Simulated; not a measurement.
# ReS2 monolayer (2H): a soft mode frozen in, part 2 of 3

Wanted: the energy along a soft mode of ReS2 monolayer (2H) and the structure at the end.

DFT PBEsol, scalar-relativistic, plane waves, PAW; PAW set soft_1.

So far, highest frequency on the path or at a solved wavevector (cm⁻¹): step 2 (phonons on a q mesh) 383. Also lowest frequency on the path (cm⁻¹): step 2 -221.

### 6. Relaxing from the distorted cell

Starting from the lowest point found, all atoms and the cell are let go, so that strain and other modes of the same symmetry can join in.

File input.yaml:

```yaml
crystal:
  lattice:
    - [3.0023789266, 0.0, 0.0]
    - [0.0, 5.2002728444, 0.0]
    - [0.0, 0.0, 30.0]
  atoms:
    - { symbol: Re, position: [1.0, 0.306411669, 0.3333333333] }
    - { symbol: Re, position: [0.5, 0.8602549977, 0.3333333333] }
    - { symbol: S, position: [0.5, 0.1744930682, 0.3916171013] }
    - { symbol: S, position: [0.0, 0.6588402651, 0.3860877479] }
    - { symbol: S, position: [0.5, 0.1744930682, 0.2750495653] }
    - { symbol: S, position: [0.0, 0.6588402651, 0.2805789188] }
  periodic: [true, true, false]
kpoints:
  mp_grid: { grid: [12, 8, 1] }
hamiltonian:
  xc: pbesol
  pseudopotentials: { kind: paw, paw: { folder: soft_1 }, xc_functional: pbe }
scf:
  occupations: { method: methfessel_paxton, width: 0.2 }
output:
  forces: true
  stress: true
  eigenvalues: true
  write_density: true
  write_potential: true
  elf: true
  volumetric_format: npy
relax:
  adjacent_minimum: "off"
  f_tol: 0.002
  max_steps: 120
  cell: { stress_2d_tol: 0.005 }
```

Launch:

```bash
> dft run input.yaml --threads 4 --pin off --max-ram 16384MiB --backend cpu --events-out ev --progress --plain --runs-dir out
```

Numbers of over 12 decimals in the logs are rounded to 6 here.

The program printed:

```text
[...]
Crystal: 6 atoms, lattice volume = 468.396 Å³
Basis set: ecut = 420 eV, 8995 PW (Γ), exchange–correlation on 48×72×432 points (8 copies of the dense FFT grid, shifted against one another)
Bands: 33, of which v1, the nominal top of the filled ones, is band 27 counted from 1 (26 counted from 0)
Symmetry: 4 space group operations
[...]
k-points: 35 of 96 (time reversal used)
[...]
SCF iter   1: F=—  HF=-25019.247976 eV  |F-HF|=—  |Δ(HF+E_count)|=         —  Δρ=1.99e-2  dr2=2.16e0  ethr=3.10e-3  ⟨swp⟩=16.2  Hψ=10072  notcnv=0
[...]
SCF iter  11: F=-25018.550326 eV  HF=-25018.550326 eV  |F-HF|=1.03e-9  |Δ(HF+E_count)|=   8.59e-9  S|Δr|=    0.00e0  Δρ=1.78e-7  dr2=1.67e-10  ethr=2.68e-12  ⟨swp⟩=12.0  Hψ=10971  notcnv=0
SCF 1 converged in 11 iterations: F = -25018.550326 eV  dr2 = 1.67e-10
[...]
relax step   1: F+E_penalty+E_count = -25018.55032642 eV  Δ(F+E_penalty+E_count) = +0.000e0 eV  max|allowed force component| = 7.418e-1 eV/Å  Δτ_max = 0.0000 Å  P = +2.346 N/m  Ω = 468.396 Å³  fix = [c, alpha, beta]  reactions: c +0.000 N/m  (11 SCF iters, dr2 threshold 1.00e-7 eV, accepted)
Crystal: 6 atoms, lattice volume = 498.699 Å³
Basis set: ecut = 420 eV, 9717 PW (Γ), exchange–correlation on 48×72×432 points (8 copies of the dense FFT grid, shifted against one another)
[...]
iter 1 solved again at ethr=2.66e-4 eV; its pass at ethr=3.10e-3 eV (dr2=1.44e-1 eV) is discarded
[...]
SCF iter   7: F=-25018.817461 eV  HF=-25018.817460 eV  |F-HF|=3.96e-7  |Δ(HF+E_count)|=   4.14e-6  S|Δr|=    0.00e0  Δρ=6.70e-6  dr2=3.28e-7  ethr=1.11e-9  ⟨swp⟩=26.2  Hψ=16398  notcnv=0
SCF 2 converged in 7 iterations: F = -25018.817461 eV  dr2 = 3.28e-7
relax step   2: F+E_penalty+E_count = -25018.81746062 eV  Δ(F+E_penalty+E_count) = -2.671e-1 eV  max|allowed force component| = 2.648e-1 eV/Å  Δτ_max = 0.1596 Å  P = +0.440 N/m  Ω = 498.699 Å³  energy of the carried Pulay correction = -1.980e-3 eV  fix = [c, alpha, beta]  reactions: c -0.000 N/m  (7 SCF iters, dr2 threshold 6.00e-7 eV, accepted)
Crystal: 6 atoms, lattice volume = 505.281 Å³
Basis set: ecut = 420 eV, 9845 PW (Γ), exchange–correlation on 48×72×432 points (8 copies of the dense FFT grid, shifted against one another)
[...]
SCF iter   7: F=-25018.868627 eV  HF=-25018.868627 eV  |F-HF|=3.34e-7  |Δ(HF+E_count)|=   1.12e-6  S|Δr|=    0.00e0  Δρ=3.54e-6  dr2=6.65e-8  ethr=1.11e-9  ⟨swp⟩=23.7  Hψ=15264  notcnv=0
SCF 3 converged in 7 iterations: F = -25018.868627 eV  dr2 = 6.65e-8
[...]
relax step   3: F+E_penalty+E_count = -25018.86862705 eV  Δ(F+E_penalty+E_count) = -5.117e-2 eV  max|allowed force component| = 1.451e-1 eV/Å  Δτ_max = 0.0234 Å  P = -0.364 N/m  Ω = 505.281 Å³  energy of the carried Pulay correction = -2.394e-3 eV  fix = [c, alpha, beta]  reactions: c -0.000 N/m  (7 SCF iters, dr2 threshold 6.00e-7 eV, accepted)
[... from here on, the SCF cycles and remarks between the steps are left out ...]
relax step   4: F+E_penalty+E_count = -25018.87290732 eV  Δ(F+E_penalty+E_count) = -4.280e-3 eV  max|allowed force component| = 1.890e-1 eV/Å  Δτ_max = 0.0091 Å  P = +0.165 N/m  Ω = 504.412 Å³  energy of the carried Pulay correction = -2.340e-3 eV  fix = [c, alpha, beta]  reactions: c +0.000 N/m  (6 SCF iters, dr2 threshold 6.00e-7 eV, accepted)
relax step   5: F+E_penalty+E_count = -25018.87345347 eV  Δ(F+E_penalty+E_count) = -5.461e-4 eV  max|allowed force component| = 9.788e-2 eV/Å  Δτ_max = 0.0128 Å  P = +0.038 N/m  Ω = 503.781 Å³  energy of the carried Pulay correction = -2.300e-3 eV  fix = [c, alpha, beta]  reactions: c +0.000 N/m  (5 SCF iters, dr2 threshold 6.00e-7 eV, accepted)
relax step   6: F+E_penalty+E_count = -25018.87437938 eV  Δ(F+E_penalty+E_count) = -9.259e-4 eV  max|allowed force component| = 1.562e-2 eV/Å  Δτ_max = 0.0093 Å  P = -0.011 N/m  Ω = 504.853 Å³  energy of the carried Pulay correction = -2.367e-3 eV  fix = [c, alpha, beta]  reactions: c -0.000 N/m  (5 SCF iters, dr2 threshold 5.99e-7 eV, accepted)
relax step   7: F+E_penalty+E_count = -25018.87439737 eV  Δ(F+E_penalty+E_count) = -1.800e-5 eV  max|allowed force component| = 4.710e-3 eV/Å  Δτ_max = 0.0005 Å  P = +0.011 N/m  Ω = 504.771 Å³  energy of the carried Pulay correction = -2.362e-3 eV  fix = [c, alpha, beta]  reactions: c +0.000 N/m  (5 SCF iters, dr2 threshold 1.53e-8 eV, accepted)
relax step   8: F+E_penalty+E_count = -25018.87439604 eV  Δ(F+E_penalty+E_count) = +1.327e-6 eV  max|allowed force component| = 5.128e-4 eV/Å  Δτ_max = 0.0002 Å  P = +0.001 N/m  Ω = 504.812 Å³  energy of the carried Pulay correction = -2.365e-3 eV  fix = [c, alpha, beta]  reactions: c +0.000 N/m  (5 SCF iters, dr2 threshold 1.39e-9 eV, accepted)
relax step   9: F+E_penalty+E_count = -25018.87870669 eV  Δ(F+E_penalty+E_count) = -4.311e-3 eV  max|allowed force component| = 1.389e-3 eV/Å  Δτ_max = 0.0000 Å  P = +0.037 N/m  Ω = 504.812 Å³  fix = [c, alpha, beta]  reactions: c +0.000 N/m  stress off target by 6.51e-2 N/m on what of the cell is left free  SCF on the basis re-selected at this cell (its energy is not comparable with the rows above)  (8 SCF iters)
relax step  10: F+E_penalty+E_count = -25018.87871302 eV  Δ(F+E_penalty+E_count) = -6.331e-6 eV  max|allowed force component| = 1.674e-3 eV/Å  Δτ_max = 0.0008 Å  P = -0.003 N/m  Ω = 505.135 Å³  energy of the carried Pulay correction = -2.141e-5 eV  fix = [c, alpha, beta]  reactions: c -0.000 N/m  (5 SCF iters, dr2 threshold 5.82e-9 eV, accepted)
[...]
SCF iter   1: F=—  HF=-25018.878494 eV  |F-HF|=—  |Δ(HF+E_count)|=         —  Δρ=6.85e-6  dr2=2.19e-8  ethr=2.99e-7  ⟨swp⟩=7.7  Hψ=16493  notcnv=0
eigensolver tolerance schedule: the retry pair's looser diagonalisation over-reported the residual by 7379.79 of it (diagonalisation noise at 2.48 of the residual, at the tolerance the schedule requests for it); recorded, not acted on — ethr = c·dr2/N_el stays at c = 1.0e-1
SCF iter   2: F=—  HF=-25018.878730 eV  |F-HF|=—  |Δ(HF+E_count)|=   2.36e-4  S|Δr|=    0.00e0  Δρ=2.43e-6  dr2=8.14e-8  ethr=4.06e-11  ⟨swp⟩=7.0  Hψ=5459  notcnv=0
[...]
SCF iter   8: F=-25018.878730 eV  HF=-25018.878730 eV  |F-HF|=9.46e-11  |Δ(HF+E_count)|=  6.37e-10  S|Δr|=    0.00e0  Δρ=2.67e-9  dr2=2.57e-14  ethr=1.00e-12  ⟨swp⟩=7.4  Hψ=8311  notcnv=0
SCF 11 converged in 8 iterations: F = -25018.878730 eV  dr2 = 2.57e-14
relax step  11: F+E_penalty+E_count = -25018.87873011 eV  Δ(F+E_penalty+E_count) = -1.709e-5 eV  max|allowed force component| = 1.677e-3 eV/Å  Δτ_max = 0.0000 Å  P = -0.003 N/m  Ω = 505.135 Å³  fix = [c, alpha, beta]  reactions: c -0.000 N/m  stress off target by 3.45e-3 N/m on what of the cell is left free  SCF on the basis re-selected at this cell (its energy is not comparable with the rows above)  (8 SCF iters)
[...]
WARN: The output density's exchange-correlation potential varies sharply where the density is thin. Do not read a vacuum level from v_tot or v_xc, or from such a field of the output density. On a cell that repeats whose density bears no net charge and no dipole along the vacuum's axis use v_es (v_loc + v_h of the components); under efield.dipole_correction with no amplitude use v_es + v_field, which holds any externa [...]
SCF converged after 8 iterations
[...]
Free energy (F): -25018.878730 eV
[...]
Internal energy: -25018.876514 eV  (E = F + TS)
E sigma→0 (E₀):  -25018.878176 eV
Entropy (-TS):   -0.002216 eV (-0.369 meV/atom)
Fermi energy:    -4.593423 eV
[...]
--- Forces (eV/Å), atoms counted from 1 ---
  atom   1  Re    -0.00000000     0.00000808    -0.00000000
  atom   2  Re     0.00000000    -0.00036947     0.00000000
  atom   3  S      0.00000000     0.00055591    -0.00167682
  atom   4  S      0.00000000    -0.00037523    -0.00023350
  atom   5  S      0.00000000     0.00055591     0.00167682
  atom   6  S      0.00000000    -0.00037523     0.00023350
  max |Σ_I F_I| component: 2.65e-8 eV/Å
--- 2D stress c σ (N/m, compression-positive) ---
       -0.003452      -0.000000       0.000000
       -0.000000      -0.002951       0.000000
        0.000000       0.000000      -0.000000
  P = ½ c Tr σ = -0.0032 N/m
--- Band table (eV; the first three rows and the last of 35) ---
  k-point 0: bands = [... 23 lower, -7.0732, -6.8185, -6.4356, -4.8975, -3.8393, -3.4099, -3.1816, -3.1725, ... 2 higher]
  k-point 1: bands = [... 23 lower, -7.1423, -6.8794, -6.5195, -5.0012, -3.9583, -3.4596, -3.1523, -3.0836, ... 2 higher]
  k-point 2: bands = [... 23 lower, -7.0497, -7.0283, -6.7548, -5.3124, -4.1619, -3.5175, -3.1367, -2.8373, ... 2 higher]
  k-point 34: bands = [... 23 lower, -7.2028, -7.0580, -6.8390, -3.9752, -3.9307, -3.4248, -3.1621, -2.9119, ... 2 higher]
--- Relaxed structure (9 steps of the walk, 9 accepted, 2 SCFs on fresh bases) ---
  F+E_penalty+E_count = -25018.87873011 eV   max|allowed force component| = 1.677e-3 eV/Å   (the final SCF, on the basis selected at the relaxed cell)
  cell:  # Å, volume = 505.1348 Å³
    - [2.993143, 0, 0]
    - [0, 5.625466, 0]
    - [0, 0, 30.0]
  atoms:
    - { symbol: Re, position: [1.0, 0.300420, 0.333333] }
    - { symbol: Re, position: [0.5, 0.880369, 0.333333] }
    - { symbol: S, position: [0.5, 0.170629, 0.390256] }
    - { symbol: S, position: [3.3626825269248734e-18, 0.655644, 0.380025] }
    - { symbol: S, position: [0.5, 0.170629, 0.276411] }
    - { symbol: S, position: [-3.3626825269248695e-18, 0.655644, 0.286641] }
```

Wall time 3.4 min (4 threads of Arm Neoverse V1, shared host); peak memory 1.1 GiB; 13 min of CPU time.

Step by step:

```csv
step,energy less that of the first step (eV),largest force component (eV/Å),volume (Å³)
1,0.0000,0.7418,468.40
2,-0.2671,0.2648,498.70
3,-0.3183,0.1451,505.28
4,-0.3226,0.1890,504.41
5,-0.3231,0.0979,503.78
6,-0.3241,0.0156,504.85
7,-0.3241,0.0047,504.77
8,-0.3241,0.0005,504.81
9*,-0.3284,0.0014,504.81
10,-0.3284,0.0017,505.13
11*,-0.3284,0.0017,505.13
```

Relaxation steps marked * repeat the geometry before them on a plane-wave basis chosen anew for their cell, so energy and pressure can jump there.

Forces are held to the 4 operations that the run works with; a distortion that breaks them can't arise in this run.

```csv
cell as run,before,after,change
a (Å),3.002,2.993,-0.3 %
b (Å),5.200,5.625,+8.2 %
```

The atoms that moved most (Å, along periodic axes as changes of fractional coordinates times the final cell, across vacuum about the mean position):

```csv
atom,dx,dy,dz,length
S4,0.000,-0.018,-0.182,0.183
S6,0.000,-0.018,0.182,0.183
Re2,0.000,0.113,0.000,0.113
S5,0.000,-0.022,0.041,0.046
S3,0.000,-0.022,-0.041,0.046
Re1,0.000,-0.034,0.000,0.034
```

Final coordinates:

```xyz
6
Lattice="2.9931 0.0000 0.0000 0.0000 5.6255 0.0000 0.0000 0.0000 30.0000" Properties=species:S:1:pos:R:3
Re    2.9931    1.6900   10.0000
Re    1.4966    4.9525   10.0000
S     1.4966    0.9599   11.7077
S     0.0000    3.6883   11.4008
S     1.4966    0.9599    8.2923
S     0.0000    3.6883    8.5992
```

This step gave:

```
area per atom : 2.806 Å²
```

Electrostatic potential energy in the bc plane at fractional x = 0.000, with atoms of Re and S within 0.2 Å of it. With pseudopotentials it is smooth inside the atoms' cores, unlike the true potential.

Values in eV, 24 rows by 16 columns, each cell a mean:
```
  0   0   0   0   0   0   0   0   0   0   0   0   0   0   0   0
  0   0   0   0   0   0   0   0   0   0   0   0   0   0   0   0
  0   0   0   0   0   0   0   0   0   0   0   0   0   0   0   0
  0   0   0   0   0   0   0   0   0   0   0   0   0   0   0   0
  0   0   0   0   0   0   0   0   0   0   0   0   0   0   0   0
  0   0   0   0   0   0   0   0   0   0   0   0   0   0   0   0
  0   0   0   0   0   0   0   0   0   0   0   0   0   0   0   0
  0   0   0   0   0   0   0   0   0   0   0   0   0   0   0   0
  0   0   0   0   0   0   0   0   0   0   0   0   0   0   0   0
  0   0   0   0   0   0   0   0   0   0   0   0   0   0   0   0
  0   0   0   0   0   0   0   0   0   0   0   0   0   0   0   0
  0   0   0   0   0   0   0   0   0   0   0   0   0   0   0   0
  0   0   0   0   0   0   0   0   0   0   0   0   0   0   0   0
 -1  -1  -1  -1  -1  -1   0  -1  -1  -1  -2  -1  -1  -1   0   0
 -2  -3  -3  -4  -4  -4  -3  -5 -16 -29 -32 -31 -24 -10  -3  -2
 -4  -7 -18 -29 -32 -33 -30 -21 -13 -18 -21 -20 -15  -8  -5  -4
 -4  -6 -14 -24 -28 -28 -25 -17 -15 -23 -26 -25 -19  -9  -5  -4
 -2  -2  -3  -3  -3  -2  -2  -4 -13 -24 -27 -26 -20  -8  -3  -2
  0   0   0   0   0   0   0   0   0  -1  -1  -1   0   0   0   0
  0   0   0   0   0   0   0   0   0   0   0   0   0   0   0   0
  0   0   0   0   0   0   0   0   0   0   0   0   0   0   0   0
  0   0   0   0   0   0   0   0   0   0   0   0   0   0   0   0
  0   0   0   0   0   0   0   0   0   0   0   0   0   0   0   0
  0   0   0   0   0   0   0   0   0   0   0   0   0   0   0   0
```
Columns run along b (5.6 Å; values clipped at the 3rd and 97th percentile), rows up along c (30.0 Å). Atoms in or near the plane, at fractional coordinates: Re at (0.30, 0.33), S at (0.66, 0.38), S at (0.66, 0.29).

ELF in the bc plane at fractional x = 0.000, with atoms of Re and S within 0.2 Å of it. It is the smooth field of the valence electrons, not physical close to the nuclei.

Ten even steps from '0' (0.00) to '9' (0.81), each cell a mean:
```
0000000000000000
0000000000000000
0000000000000000
0000000000000000
0000000000000000
0000000000000000
0000000000000000
0000000000000000
0000000000000000
0000000000000000
0000000000000000
0000000000000000
0000000000000000
0000000147886300
0112211698569720
3335666566456543
3224665587457643
0111111599789720
0000000025765200
0000000000000000
0000000000000000
0000000000000000
0000000000000000
0000000000000000
```
Columns run along b (5.6 Å), rows up along c (30.0 Å). Atoms in or near the plane, at fractional coordinates: Re at (0.30, 0.33), S at (0.66, 0.38), S at (0.66, 0.29).

Valence density in the bc plane at fractional x = 0.000, with atoms of Re and S within 0.2 Å of it. It is the smooth field of the valence electrons, not physical close to the nuclei.

Values in e/Å³, 24 rows by 16 columns, each cell a mean:
```
0.0 0.0 0.0 0.0 0.0 0.0 0.0 0.0 0.0 0.0 0.0 0.0 0.0 0.0 0.0 0.0
0.0 0.0 0.0 0.0 0.0 0.0 0.0 0.0 0.0 0.0 0.0 0.0 0.0 0.0 0.0 0.0
0.0 0.0 0.0 0.0 0.0 0.0 0.0 0.0 0.0 0.0 0.0 0.0 0.0 0.0 0.0 0.0
0.0 0.0 0.0 0.0 0.0 0.0 0.0 0.0 0.0 0.0 0.0 0.0 0.0 0.0 0.0 0.0
0.0 0.0 0.0 0.0 0.0 0.0 0.0 0.0 0.0 0.0 0.0 0.0 0.0 0.0 0.0 0.0
0.0 0.0 0.0 0.0 0.0 0.0 0.0 0.0 0.0 0.0 0.0 0.0 0.0 0.0 0.0 0.0
0.0 0.0 0.0 0.0 0.0 0.0 0.0 0.0 0.0 0.0 0.0 0.0 0.0 0.0 0.0 0.0
0.0 0.0 0.0 0.0 0.0 0.0 0.0 0.0 0.0 0.0 0.0 0.0 0.0 0.0 0.0 0.0
0.0 0.0 0.0 0.0 0.0 0.0 0.0 0.0 0.0 0.0 0.0 0.0 0.0 0.0 0.0 0.0
0.0 0.0 0.0 0.0 0.0 0.0 0.0 0.0 0.0 0.0 0.0 0.0 0.0 0.0 0.0 0.0
0.0 0.0 0.0 0.0 0.0 0.0 0.0 0.0 0.0 0.0 0.0 0.0 0.0 0.0 0.0 0.0
0.0 0.0 0.0 0.0 0.0 0.0 0.0 0.0 0.0 0.0 0.0 0.0 0.0 0.0 0.0 0.0
0.0 0.0 0.0 0.0 0.0 0.0 0.0 0.0 0.0 0.0 0.0 0.0 0.0 0.0 0.0 0.0
0.0 0.0 0.0 0.0 0.0 0.0 0.0 0.0 0.0 0.1 0.1 0.1 0.1 0.0 0.0 0.0
0.1 0.1 0.2 0.2 0.2 0.2 0.2 0.3 0.6 0.9 0.7 0.8 0.8 0.4 0.1 0.1
0.2 0.3 0.7 2.3 4.0 4.2 2.6 1.0 0.6 0.7 0.6 0.7 0.6 0.4 0.3 0.2
0.2 0.3 0.5 1.6 3.0 3.1 1.9 0.8 0.7 0.8 0.7 0.7 0.7 0.4 0.3 0.2
0.1 0.1 0.1 0.2 0.1 0.1 0.1 0.2 0.5 0.8 0.7 0.8 0.6 0.3 0.1 0.1
0.0 0.0 0.0 0.0 0.0 0.0 0.0 0.0 0.0 0.0 0.1 0.1 0.0 0.0 0.0 0.0
0.0 0.0 0.0 0.0 0.0 0.0 0.0 0.0 0.0 0.0 0.0 0.0 0.0 0.0 0.0 0.0
0.0 0.0 0.0 0.0 0.0 0.0 0.0 0.0 0.0 0.0 0.0 0.0 0.0 0.0 0.0 0.0
0.0 0.0 0.0 0.0 0.0 0.0 0.0 0.0 0.0 0.0 0.0 0.0 0.0 0.0 0.0 0.0
0.0 0.0 0.0 0.0 0.0 0.0 0.0 0.0 0.0 0.0 0.0 0.0 0.0 0.0 0.0 0.0
0.0 0.0 0.0 0.0 0.0 0.0 0.0 0.0 0.0 0.0 0.0 0.0 0.0 0.0 0.0 0.0
```
Columns run along b (5.6 Å), rows up along c (30.0 Å). Atoms in or near the plane, at fractional coordinates: Re at (0.30, 0.33), S at (0.66, 0.38), S at (0.66, 0.29).

The distorted start has space group Pmm2; the relaxation ends in Pmm2.

### 7. The new phase in its own primitive cell

The relaxed structure is symmetrised, reduced to its primitive cell and relaxed tightly, as its phonons need.

File input.yaml:

```yaml
crystal:
  lattice:
    - [2.9931431357, 0.0, 0.0]
    - [0.0, 5.6254661253, 0.0]
    - [0.0, 0.0, 30.0]
  atoms:
    - { symbol: Re, position: [1.0, 0.300419664, 0.3333333333] }
    - { symbol: Re, position: [0.5, 0.8803690389, 0.3333333333] }
    - { symbol: S, position: [0.5, 0.1706286202, 0.3902559674] }
    - { symbol: S, position: [0.0, 0.655643695, 0.380025274] }
    - { symbol: S, position: [0.5, 0.1706286202, 0.2764106993] }
    - { symbol: S, position: [0.0, 0.655643695, 0.2866413927] }
  periodic: [true, true, false]
kpoints:
  mp_grid: { grid: [12, 6, 1] }
hamiltonian:
  xc: pbesol
  pseudopotentials: { kind: paw, paw: { folder: soft_1 }, xc_functional: pbe }
scf:
  occupations: { method: methfessel_paxton, width: 0.2 }
output:
  forces: true
  stress: true
  eigenvalues: true
relax:
  adjacent_minimum: "off"
  f_tol: 0.001
  max_steps: 60
  cell: { stress_2d_tol: 0.002 }
```

The program printed:

```text
[...]
Crystal: 6 atoms, lattice volume = 505.135 Å³
Basis set: ecut = 420 eV, 9801 PW (Γ), exchange–correlation on 48×80×432 points (8 copies of the dense FFT grid, shifted against one another)
Bands: 33, of which v1, the nominal top of the filled ones, is band 27 counted from 1 (26 counted from 0)
Symmetry: 4 space group operations
[...]
k-points: 28 of 72 (time reversal used)
[...]
cell:  # Å, volume = 504.9531 Å³
    - [2.992956, 0, 0]
    - [0, 5.623795, 0]
    - [0, 0, 30.0]
  atoms:
    - { symbol: Re, position: [1.0, 0.300373, 0.333333] }
    - { symbol: Re, position: [0.5, 0.880343, 0.333333] }
    - { symbol: S, position: [0.5, 0.170705, 0.390274] }
    - { symbol: S, position: [0, 0.655604, 0.380033] }
    - { symbol: S, position: [0.5, 0.170705, 0.276393] }
    - { symbol: S, position: [0, 0.655604, 0.286634] }
[key lines of the parts left out:]
SCF converged after 10 iterations
Free energy (F): -25018.881319 eV
Fermi energy:    -4.594776 eV
P = ½ c Tr σ = -0.0001 N/m
```

Run time: 79 s. Hardware: 4 threads; peak memory 0.98 GiB.

Little changed from the start: no atom moved by 0.005 Å and no cell edge by 0.1 %.

Numbers from this step:

* area per atom: 2.805 Å²

The largest force component left is 0.21 meV/Å, within the tolerances set.

(Continued in part 3 of 3.)

[Logs are printed without paths, hosts, clocks, repeated set-up lines and the standing remarks that a program may print on its own settings, such as how far it seeks lower states.]

[Hosts, paths, dates, database ids (printed as entryN), source tags and the programs' standing remarks are cut or masked in the printed files.]
